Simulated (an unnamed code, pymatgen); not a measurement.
# Indexing a powder pattern

The list is the powder pattern of one crystalline phase, taken with neutrons of λ = 1.909 Å (absorption by In left out). Its formula is Sc2TiTl2InRh2.

Calculated pattern (pymatgen): kinematic powder neutron diffraction, constant wavelength, bound coherent scattering lengths of natural elements, Lorentz factor 1/(sin² θ cos θ), nuclear scattering alone, no thermal factor. Listed are lines of intensity 1 or more between 5° and 80°, the first 28.

| 2θ (°) | I |
| --- | --- |
| 11.601 | 20.3 |
| 23.324 | 8.2 |
| 24.031 | 12.2 |
| 26.761 | 1.1 |
| 32.048 | 3.6 |
| 33.736 | 1.6 |
| 35.301 | 11.3 |
| 38.158 | 12.3 |
| 38.615 | 8.0 |
| 40.454 | 19.8 |
| 43.159 | 4.2 |
| 45.602 | 100.0 |
| 47.691 | 18.6 |
| 49.210 | 23.7 |
| 50.739 | 2.5 |
| 54.095 | 10.3 |
| 55.140 | 3.4 |
| 57.238 | 1.9 |
| 59.941 | 2.4 |
| 61.827 | 16.5 |
| 62.003 | 8.7 |
| 62.969 | 2.5 |
| 63.147 | 1.8 |
| 63.921 | 10.5 |
| 67.020 | 2.6 |
| 67.328 | 4.1 |
| 69.066 | 2.4 |
| 70.949 | 20.3 |

**Task.** Index the lines, give the cell and say what the absences tell of the space group.

A cell with orthorhombic axes accounts for every line: 1/d² = h²/a² + k²/b² + l²/c². Least squares over the listed lines gives 1/a² = 0.072424, 1/b² = 0.047569 and 1/c² = 0.011212 Å⁻².

```
2θ (°)  1/d² obs  hkl  1/d² calc
11.601   0.01121  001    0.01121
23.324   0.04485  002    0.04485
24.031   0.04757  010    0.04757
26.761   0.05878  011    0.05878
32.048   0.08364  101    0.08364
33.736   0.09242  012    0.09242
35.301   0.10091  003    0.10091
38.158   0.11727  102    0.11727
38.615   0.11999  110    0.11999
40.454   0.13120  111    0.13121
43.159   0.14847  013    0.14848
45.602   0.16484  112    0.16484
47.691   0.17939  004    0.17939
49.210   0.19028  020    0.19028
```

(The table shows the first 14 lines; the rest index alike.) Cell: a = 3.7159 Å, b = 4.5850 Å, c = 9.4441 Å; volume 160.9 Å³. The axes may be named in another order, which changes the symbols below.

In the true structure no condition holds for general hkl: the lattice is primitive. The space group sets no further condition on zones or rows. Absences alone leave P222, P2mm, Pm2m, Pmm2 and Pmmm; intensities must choose among them. The listed lines don't settle it: they also obey conditions that the true group lacks (for one, h00: h=2n), since the lines that break them are weak, overlapped or out of range. Groups such as P2_122, each with conditions of its own, can't be excluded from this list.

In the model, 1 formula unit of Sc2TiTl2InRh2 fills the cell, 20.1 Å³ a site, density 8.95 g/cm³.

The pattern was computed from this structure, Sc2TiTl2InRh2, Pmmm (no. 47):

```csv
site,atom,x,y,z
1e,Tl,0,1/2,0
1b,Tl,1/2,0,0
1d,In,1/2,0,1/2
2t,Rh,1/2,1/2,0.7031
1g,Ti,0,1/2,1/2
2q,Sc,0,0,0.7455
```

A made-up structure: cell and coordinates come from a PBE relaxation of a made-up starting structure.

Measured cost of the runs behind these results (Sc2TiTl2InRh2), all on 4 threads of AMD EPYC 9B45 (Zen 5), shared host:

| program | run | level | atoms | k-mesh | cutoff | wall time |
| --- | --- | --- | --- | --- | --- | --- |
| pymatgen | neutron powder pattern | – | – | – | – | 0.92 s |
| unnamed code | cell relaxation | PBE | 8 | 6×6×3 | 420 eV | 19 s |

[Logs are printed without paths, hosts, clocks, repeated set-up lines and the standing remarks that a program may print on its own settings, such as how far it seeks lower states.]

[A formula made up here can match a known compound.]
